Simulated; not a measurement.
# KI (model cell, started as layered BN type): phonons and vibrational spectra, part 3 of 3

Task: relax KI (model cell, started as layered BN type), then find its harmonic phonons.

DFT PBEsol, scalar-relativistic, plane waves, PAW; PAW set soft_1.

So far. Step 3 (Tight relaxation): The forces vanish by symmetry and the pressure is 0.004 GPa, within the tolerances set. The cell now holds 53.73 Å³/atom. Step 4 (Modes at Γ): Before it was imposed, the acoustic sum rule was missed by 7.9e-5 eV/Å² and the charge sum rule by 0.0039 e. Small misses are needed for a sound result but don't prove that mesh and cutoff are converged. The lowest optical mode is real, 29.4 cm⁻¹. The relaxed cell has a = 5.975, c = 6.950 Å (conventional setting).

The structure was built from a prototype and need not be the compound's stable phase.

## (5) Phonons on a q mesh

Stability and thermal properties need the whole zone. Linear response on a 2×2×2 q mesh gives force constants as far as a supercell of that size would, and the tensors from the zone-centre run are typed in so that the long-range dipole term is interpolated apart.

File input.yaml:

```yaml
crystal:
  lattice:
    - [5.9754663732, 0.0, 0.0]
    - [-2.9877331866, 5.1749056787, 0.0]
    - [0.0, 0.0, 6.950124555]
  atoms:
    - { symbol: K, position: [0.3333333333, 0.6666666667, 0.25] }
    - { symbol: K, position: [0.6666666667, 0.3333333333, 0.75] }
    - { symbol: I, position: [0.6666666667, 0.3333333333, 0.25] }
    - { symbol: I, position: [0.3333333333, 0.6666666667, 0.75] }
kpoints:
  mp_grid: { grid: [6, 6, 4] }
hamiltonian:
  xc: pbesol
  pseudopotentials: { kind: paw, paw: { folder: soft_1 }, xc_functional: pbe }
scf:
  occupations: { method: fixed }
output:
  eigenvalues: true
phonons:
  method: dfpt
  qmesh: [2, 2, 2]
  temperatures: { t_max: 1000, t_step: 50 }
  qpath:
    path:
      - [[0.0, 0.0, 0.0], [0.5, 0.0, 0.0], [0.33333333, 0.33333333, 0.0], [0.0, 0.0, 0.0], [0.0, 0.0, 0.5], [0.5, 0.0, 0.5], [0.33333333, 0.33333333, 0.5], [0.0, 0.0, 0.5]]
      - [[0.5, 0.0, 0.5], [0.5, 0.0, 0.0]]
      - [[0.33333333, 0.33333333, 0.5], [0.33333333, 0.33333333, 0.0]]
    npoints: 10
  non_analytic_term:
    high_frequency_dielectric_tensor: [[2.378, 0.0, 0.0], [0.0, 2.378, 0.0], [0.0, 0.0, 2.5769]]
    born_effective_charges:
      - { species: K, tensor: [[1.0044, 0.0, 0.0], [0.0, 1.0044, 0.0], [0.0, 0.0, 1.1771]] }
      - { species: K, tensor: [[1.0044, 0.0, 0.0], [0.0, 1.0044, 0.0], [0.0, 0.0, 1.1771]] }
      - { species: I, tensor: [[-1.0044, 0.0, 0.0], [0.0, -1.0044, 0.0], [0.0, 0.0, -1.1771]] }
      - { species: I, tensor: [[-1.0044, 0.0, 0.0], [0.0, -1.0044, 0.0], [0.0, 0.0, -1.1771]] }
    source: "zone-centre run at this cell"
```

Run with:

```console
dft run input.yaml --threads 4 --pin off --max-ram 10240MiB --backend cpu --events-out ev --progress --plain --runs-dir out
```

Numbers of over 12 decimals in the logs are rounded to 6 here.

What it wrote:

```text
Warning: phonons: the dynamical matrix that this run interpolates holds no multipole term above the dipole-dipole one, and a site of this crystal is no centre of inversion, so its interpolated transverse optical and acoustic branches and sound speeds can stay off near Gamma, and the density of states and the thermodynamics with them. What a run solves at a wave vector of phonons.qpoints, Gamma apart, where the deck admits one, is free of this, and under fd what a larger phonons.supercell samples
[...]
Crystal: 4 atoms, lattice volume = 214.915 Å³
Basis set: ecut = 420 eV, 4163 PW (Γ), exchange–correlation on 80×80×96 points (8 copies of the dense FFT grid, shifted against one another)
Bands: 32, of which v1, the nominal top of the filled ones, is band 26 counted from 1 (25 counted from 0)
Symmetry: 24 space group operations
k-points: 21 of 144
[...]
SCF iter   1: F=—  HF=-17904.933812 eV  |F-HF|=—  |Δ(HF+E_count)|=         —  Δρ=3.72e-2  dr2=5.74e0  ethr=3.10e-3  ⟨swp⟩=5.7  Hψ=2741  notcnv=0  defer=73
[...]
SCF iter  11: F=-17902.488939 eV  HF=-17902.488939 eV  |F-HF|=4.37e-11  |Δ(HF+E_count)|=  5.97e-10  Δρ=4.53e-8  dr2=5.65e-12  ethr=1.00e-12  ⟨swp⟩=16.7  Hψ=5892  notcnv=0
SCF 1 converged in 11 iterations: F = -17902.488939 eV  dr2 = 5.65e-12
[...]
NSCF: frozen V_eff on 21 k-points
[...]
DFPT response loops at q = (0, 0, 0) (fractional): preconditioner auto → none (the input reference at scf.mixing.eps_inf says where Resta's filter doesn't serve); β = 0.50; Broyden in place of MSR1
[...]
SCF converged after 11 iterations
Free energy (F): -17902.488939 eV
[...]
Internal energy: -17902.488939 eV  (E = F + TS)
E sigma→0 (E₀):  -17902.488939 eV
Fermi energy:    0.824679 eV
[...]
--- Band table (eV; the first three rows and the last of 21) ---
  k-point 0: bands = [... 22 lower, 0.2374, 0.5106, 0.5106, 0.8247, 4.6218, 6.6731, 7.0929, 7.0929, ... 2 higher]
  k-point 1: bands = [... 22 lower, 0.2685, 0.4604, 0.4604, 0.5098, 5.0310, 6.5328, 7.3059, 7.3059, ... 2 higher]
  k-point 2: bands = [... 22 lower, 0.3551, 0.3551, 0.3551, 0.3551, 5.8220, 5.8220, 7.7865, 7.7865, ... 2 higher]
  k-point 20: bands = [... 22 lower, 0.2932, 0.2932, 0.5882, 0.5882, 6.4803, 6.4803, 7.3166, 7.3166, ... 2 higher]
--- Phonons (Γ-DFPT): 4 representative perturbations + reference (Σ response iterations 15) ---
  ASR residual: 8.421e-5 → 0.000e0 eV/Å²; symmetrization residual: 1.166e-5 eV/Å²
  ASR residual per site (eV/Å²): 7.10e-5 7.10e-5 8.42e-5 8.42e-5
[...]
--- Phonons (arbitrary-q DFPT): 4 irreducible q on the 2×2×2 mesh ---
  q = [0.0000, 0.0000, 0.0000] (star 1, of the zone-centre solve; hermiticity 1.57e-5, symmetrization 4.20e-11): -0.00 -0.00 0.00 29.37 29.37 46.14 100.37 100.37 101.26 101.26 104.23 111.37
  q = [0.0000, 0.0000, -0.5000] (star 1, 4 solved perturbations in 120 linear systems a pass and spin channel, the states on 39 of 144 k-point pairs; hermiticity 1.61e-5, symmetrization 1.09e-8): 21.82 21.82 21.82 21.82 61.63 61.63 101.04 101.04 101.04 101.04 115.27 115.27
  q = [0.0000, -0.5000, 0.0000] (star 3, 6 solved perturbations on 39 of 144 k-point pairs; hermiticity 5.67e-5, symmetrization 3.00e-5): 8.54 27.01 35.61 37.02 50.47 59.94 97.82 101.54 105.99 106.33 106.66 108.96
[...]
sum rule: each row above includes the acoustic sum rule's correction from the zone centre's row sums; it moved no ω² by more than (0.70 cm⁻¹)²
  mesh force constants: q→R imaginary residual 1.27e-17; ASR residual 8.421e-5 → 0.000e0 eV/Å²; symmetrization residual 2.442e-15 eV/Å²
  interpolated dispersion: 94 rows × 12 modes
  density of states and harmonic sums: on the 12×12×10 q-mesh, interpolated from the force constants of a 2×2×2 supercell (with the dipole–dipole term of supplied tensors)
  largest difference from the sums on the solved wave vectors: F 8.95e-2 eV, S 1.22e-4 and C_V 3.21e-5 eV/K
  zero-point energy: 0.053691 eV/cell   skipped modes (ω ≤ 0): 3   left out of the sums: 1.74e-4 of the cell's modes: C_V's classical limit lies that fraction below 3 k_B per atom; for a crystal, a wire or a layer, F and S can be off by more, and a phonons.interpolated_qmesh denser along its periods is the remedy for the sampling
```

It took 2.3 min on 4 threads of Intel Xeon Platinum 8259CL at 2.50GHz (Skylake/Cascade Lake), shared host; peak memory 1.2 GiB; 8.6 min of CPU time.

Numbers from this step:

* sum-rule residual before enforcement: 8.42e-5 eV/Å²
* lowest frequency on the path: 0 cm⁻¹
* highest frequency on the path or at a solved wavevector: 138.2 cm⁻¹
* mean frequency: 72.2 cm⁻¹
* Debye temperature (second moment): 149 K
* logarithmic mean frequency: 61.5 cm⁻¹
* lowest mode on the q mesh (acoustic modes at Γ apart): 8.54 cm⁻¹
* zero-point energy per atom: 13.42 meV
* heat capacity at 300 K: 24.64 J/(mol atoms K)
* vibrational entropy at 300 K: 55.54 J/(mol atoms K)
* edges of the widest gap between branches, on path and mesh: 64.2, 85.7 cm⁻¹

Frequencies (cm⁻¹) solved at each irreducible wavevector; negative means imaginary. Frequencies by wavevector, by row:

```
q in reciprocal lattice units  star  mode 1  mode 2  mode 3  mode 4  mode 10  mode 11  mode 12
                        0 0 0     1       0       0       0    29.4    101.3    104.2    111.4
                     0 0 -0.5     1    21.8    21.8    21.8    21.8      101    115.3    115.3
                     0 -0.5 0     3     8.5      27    35.6      37    106.3    106.7      109
                  0 -0.5 -0.5     3    27.2    27.2    50.5    50.5     99.9    120.5    120.5
```

Interpolated from a 2×2×2 q mesh, with the LO-TO term (at Γ the limit along the path; where Γ stands inside the path, tables give the limit on arrival). Phonon branches along the path, in cm⁻¹:

```
    point  branch 1  branch 2  branch 3  branch 4  branch 9  branch 10  branch 11  branch 12
        Γ         0         0         0        29       101        104        111        129
  halfway         6        17        33        33       101        105        110        121
        M         8        27        36        37       106        106        107        109
  halfway        16        29        36        42       105        106        107        109
        K        21        32        32        50       104        106        108        108
  halfway        11        19        36        39       102        106        110        118
        Γ         0         0         0        29       101        104        111        129
  halfway        12        12        28        28       101        101        109        131
        A        22        22        22        22       101        101        115        115
  halfway        25        25        39        39       100        100        120        120
        L        27        27        50        50       100        100        120        120
  halfway        34        34        50        50       103        103        119        119
        H        39        39        50        50       105        105        118        118
  halfway        28        28        41        41       101        101        120        120
        A        22        22        22        22       101        101        115        115
jump to L        27        27        50        50       100        100        120        120
  halfway        17        34        41        48        98        101        117        117
        M         8        27        36        37       106        106        107        109
jump to H        39        39        50        50       105        105        118        118
  halfway        28        44        44        47       104        106        114        114
        K        21        32        32        50       104        106        108        108
```

Tetrahedra on a 12×12×10 mesh, mean over bins of 2 cm-1. Interpolated from a 2×2×2 q mesh. Phonon density of states against wavenumber; read off at these points:

```
wavenumber (cm⁻¹)  phonon density of states (1/cm⁻¹/cell)
              1.0                                  3.3e-4
              7.0                                  0.0165
             13.0                                  0.0457
             21.0                                  0.0738
             27.0                                   0.104
             33.0                                   0.136
             39.0                                   0.136
             47.0                                   0.159
             49.0                                   0.183
             53.0                                  0.0920
             59.0                                   0.132
             61.0                                   0.162
             65.0                                  3.0e-5
             73.0                                       0
             79.0                                       0
             85.0                                  1.5e-4
             91.0                                   0.130
             99.0                                   0.232
            101.0                                   0.640
            105.0                                   0.116
            111.0                                   0.170
            117.0                                   0.127
            125.0                                  0.0404
            131.0                                 0.00823
            137.0                                  2.0e-5
```

The partial phonon density of states has structure finer than the step of the table below, so its rows give means over 5 cm⁻¹, whole bins alone (the curve runs from -10 to 151 cm⁻¹). Peaks (cm⁻¹: height): I 48.7: 0.151, 58.8: 0.124, 101.3: 0.0733; K 101.3: 0.328, 118.5: 0.124.

Phonopy on the run's constants, 11x11x9 mesh, Gaussian sigma 2.0 cm-1. Interpolated from a 2×2×2 q mesh. The partial phonon density of states by wavenumber; means over each step; values in 1/cm⁻¹/cell:

```
wavenumber (cm⁻¹)        I        K
               -5   5.9e-5   1.8e-5
                0  0.00124   3.8e-4
                5  0.00907  0.00275
               10   0.0261  0.00772
               15   0.0401   0.0115
               20   0.0545   0.0148
               25   0.0728   0.0186
               30   0.0998   0.0235
               35    0.113   0.0238
               40    0.112   0.0201
               45    0.126   0.0156
               50    0.138   0.0106
               55    0.106  0.00659
               60    0.110  0.00492
               65   0.0286   8.4e-4
               70   3.1e-4   6.0e-6
               75        0        0
               80   5.6e-6   2.4e-4
               85   8.3e-4   0.0162
               90  0.00759   0.0843
               95   0.0228    0.142
              100   0.0618    0.281
              105   0.0309    0.151
              110   0.0126   0.0883
              115  0.00826    0.109
              120  0.00714    0.108
              125  0.00602   0.0424
              130  0.00273   0.0120
              135   5.4e-4  0.00202
              140   3.4e-5   1.2e-4
              145        0        0
```

Harmonic thermodynamic functions per atom, from the density of states. Interpolated from a 2×2×2 q mesh. Thermodynamic functions, by row:

```
T (K)  F_vib (meV/atom)  S (J/mol-atom/K)  C_V (J/mol-atom/K)
    0             13.42                 0                   0
   50             10.06              15.3               17.25
  100             -1.76             29.31               22.44
  200            -41.45             45.62               24.27
  300            -94.21             55.54               24.64
  400            -155.6             62.65               24.77
  500            -223.5             68.19               24.83
  600            -296.6             72.72               24.86
  700              -374             76.55               24.88
  800            -455.1             79.87                24.9
  900            -539.5             82.81               24.91
 1000            -626.7             85.43               24.91
```

Harmonic mean-square displacement, third of the trace. Interpolated from a 2×2×2 q mesh. Mean square displacements, by row:

```
T (K)  K1 U_eq (Å²)  K2 U_eq (Å²)  I3 U_eq (Å²)  I4 U_eq (Å²)
    0       0.00585       0.00585       0.00369       0.00369
  100       0.02516       0.02516       0.02421       0.02421
  300       0.07283       0.07283        0.0718        0.0718
  600        0.1451        0.1451        0.1434        0.1434
```

Symmetry leaves 4 wavevectors to solve. The lowest mode among them, the acoustic zeros apart, lies at q = (0, -0.5, 0) and is real, 8.5 cm⁻¹.

## (6) Isotope substitution

An isotope changes the mass and not the force constants, so no new electronic calculation is needed; the shifts show which modes move this element.

The same force constants with the mass of K changed from 39.098 to 40.962 u (phonopy, no LO-TO term). Both lists are sorted by frequency; levels can cross, so a row need not hold one and the same mode. Modes under 3 cm⁻¹ are left out. Isotope shifts, by row, the first 40 of 45 rows:

```
          q  rank  natural mass (cm⁻¹)  changed mass (cm⁻¹)
      0 0 0     4                29.37                29.23
      0 0 0     5                29.37                29.23
      0 0 0     6                46.14                45.96
      0 0 0     7                100.4                98.61
      0 0 0     8                100.4                98.61
      0 0 0     9                101.3                 99.4
      0 0 0    10                101.3                 99.4
      0 0 0    11                104.2                102.4
      0 0 0    12                111.4                109.2
   0 0 -0.5     1                21.82                21.71
   0 0 -0.5     2                21.82                21.71
   0 0 -0.5     3                21.82                21.71
   0 0 -0.5     4                21.82                21.71
   0 0 -0.5     5                61.63                61.55
   0 0 -0.5     6                61.63                61.55
   0 0 -0.5     7                  101                99.22
   0 0 -0.5     8                  101                99.22
   0 0 -0.5     9                  101                99.22
   0 0 -0.5    10                  101                99.22
   0 0 -0.5    11                115.3                112.8
   0 0 -0.5    12                115.3                112.8
   0 -0.5 0     1                 8.54                  8.5
   0 -0.5 0     2                27.01                26.87
   0 -0.5 0     3                35.61                35.45
   0 -0.5 0     4                37.02                36.85
   0 -0.5 0     5                50.47                50.38
   0 -0.5 0     6                59.94                59.93
   0 -0.5 0     7                97.82                96.09
   0 -0.5 0     8                101.5                99.62
   0 -0.5 0     9                  106                103.5
   0 -0.5 0    10                106.3                104.1
   0 -0.5 0    11                106.7                104.7
   0 -0.5 0    12                  109                106.9
0 -0.5 -0.5     1                 27.2                27.07
0 -0.5 -0.5     2                 27.2                27.07
0 -0.5 -0.5     3                50.49                50.48
0 -0.5 -0.5     4                50.49                50.48
0 -0.5 -0.5     5                62.94                62.92
0 -0.5 -0.5     6                62.94                62.92
0 -0.5 -0.5     7                90.35                 88.3
```

A mode of this element alone would shift by -2.30 %. The highest zone-centre frequency without the field goes from 111.4 to 109.2 cm⁻¹ (-1.9 %). The product of the frequency ratios over all optical modes at Γ is 0.884; the product rule, (m/m′)^(3k/2) (M′/M)^(3/2) with k = 2 such atoms and M the mass of the cell, gives 0.884.

## (7) What came out

```yaml
space_group_after_relaxation_within_0p01_a: P6_3/mmc
volume_per_atom: 53.7 Å³
gap_on_the_k_mesh: 3.80 eV
highest_optical_mode_at_the_zone_centre_no_lo_to_term: 111 cm⁻¹
top_of_the_zone_centre_spectrum_with_the_field: 138 cm⁻¹
lowest_optical_zone_centre_mode: 29.4 cm⁻¹
mean_high_frequency_dielectric_constant: 2.44
mean_static_dielectric_constant: 4.12
largest_born_charge_third_of_the_trace: 1.06 e
lowest_mode_on_the_q_mesh_acoustic_modes_at_gamma_apart: 8.5 cm⁻¹
highest_frequency_on_the_path_or_at_a_solved_wavevector: 138 cm⁻¹
zero_point_energy_per_atom: 13.4 meV
heat_capacity_at_300_k: 24.6 J/(mol atoms K)
vibrational_entropy_at_300_k: 55.5 J/(mol atoms K)
debye_temperature_second_moment: 149 K
imaginary_modes_on_the_2x2x2_q_mesh: none
```

**Reading.** The structure is a minimum as far as tested: no mode is imaginary at the 4 irreducible wavevectors of the 2×2×2 mesh, and the softest away from the acoustic zeros lies at 9 cm⁻¹. Without the field, the optical modes at Γ span 29 to 111 cm⁻¹. The highest mode in this list at Γ, 111.4 cm⁻¹, is mostly motion of K (84 % of the kinetic energy). With the macroscopic field of the longitudinal modes the top of the zone-centre spectrum lies at 138 cm⁻¹, against 111 cm⁻¹ without it. Lattice motion raises the mean dielectric constant from 2.444 to 4.119. The strongest infrared line is at 100 cm⁻¹. Averaged over orientations, the strongest Raman line at 532 nm and 300 K is at 29 cm⁻¹. On the path and the mesh, the widest gap between branches runs from 64 to 86 cm⁻¹. The program warns that the interpolation holds no quadrupole term, so branches close to Γ can be off in this crystal. Spin-orbit coupling is left out, which can matter for the heavy elements here. The PAW files were made for PBE and serve the other functionals too. The starting cell was built on a prototype and not taken from a measurement, so the phase need not exist. These are harmonic frequencies at zero temperature: anharmonic shifts, linewidths and thermal expansion are left out.

[Logs are printed without paths, hosts, clocks, repeated set-up lines and the standing remarks that a program may print on its own settings, such as how far it seeks lower states.]

[Hosts, paths, dates, database ids (printed as entryN), source tags and the programs' standing remarks are cut or masked in the printed files.]
